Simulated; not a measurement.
Computed results, one entry a study.

```cif
data_nb2cso
_symmetry_space_group_name_H-M 'P 1'
_symmetry_Int_Tables_number 1
_cell_length_a 3.1735
_cell_length_b 3.1735
_cell_length_c 23.1782
_cell_angle_alpha 90.000
_cell_angle_beta 90.000
_cell_angle_gamma 120.000
_cell_volume 202.16
loop_
_atom_site_label
_atom_site_type_symbol
_atom_site_fract_x
_atom_site_fract_y
_atom_site_fract_z
_atom_site_occupancy
S1 S 0.33333 0.66667 0.38830 1
Nb2 Nb 0.66667 0.33333 0.46023 1
C3 C 0.00000 0.00000 0.51332 1
Nb4 Nb 0.33333 0.66667 0.56644 1
O5 O 0.66667 0.33333 0.61170 1
_calc_subject 'Nb2COS MXene monolayer in a perpendicular field'
_calc_method 'plane-wave DFT, PBE-D3(BJ), built-in PAW (set soft_1); PAW set soft_1 (and 1 further level or step)'
_calc_program 'unnamed code'
_calc_settings_of_one_run 'cutoff 420 eV, 18×18×1 k-mesh, smearing width 0.02585 eV, 1 layers, stack Nb2COS MXene monolayer, PAW set soft 1'
_calc_cost '4 runs, 1.9 min in all on 2 threads of Intel Xeon Platinum 8375C at 2.90GHz (Ice Lake), shared host (the runs of this entry)'
_calc_notes 'The program’s warnings: xc potential rough in thin density. There is no gap over 0.03 eV, with or without the field. The main runs have no spin polarisation; a magnetic state could lie lower and would change these results. Spin-orbit coupling is left out. The MXene’s terminations sit over the metal atoms of its far layer; the site over carbon or nitrogen, which some compounds prefer, was not run.'
_calc_gap_without_field 'none'
_calc_work_function_upper_face '5.64 eV'
_calc_step_between_the_vacuum_levels '0.153 eV'
_calc_equivalent_conductor_thickness_atoms_held '6.64 Å'
```

[Logs are printed without paths, hosts, clocks, repeated set-up lines and the standing remarks that a program may print on its own settings, such as how far it seeks lower states.]

[Hosts, paths, dates, database ids (printed as entryN), source tags and the programs' standing remarks are cut or masked in the printed files.]

[Maps of the electrostatic potential energy from the program leave out the sawtooth potential of an applied field or a dipole correction, so their vacuum need not be flat; planar profiles and work functions include it.]
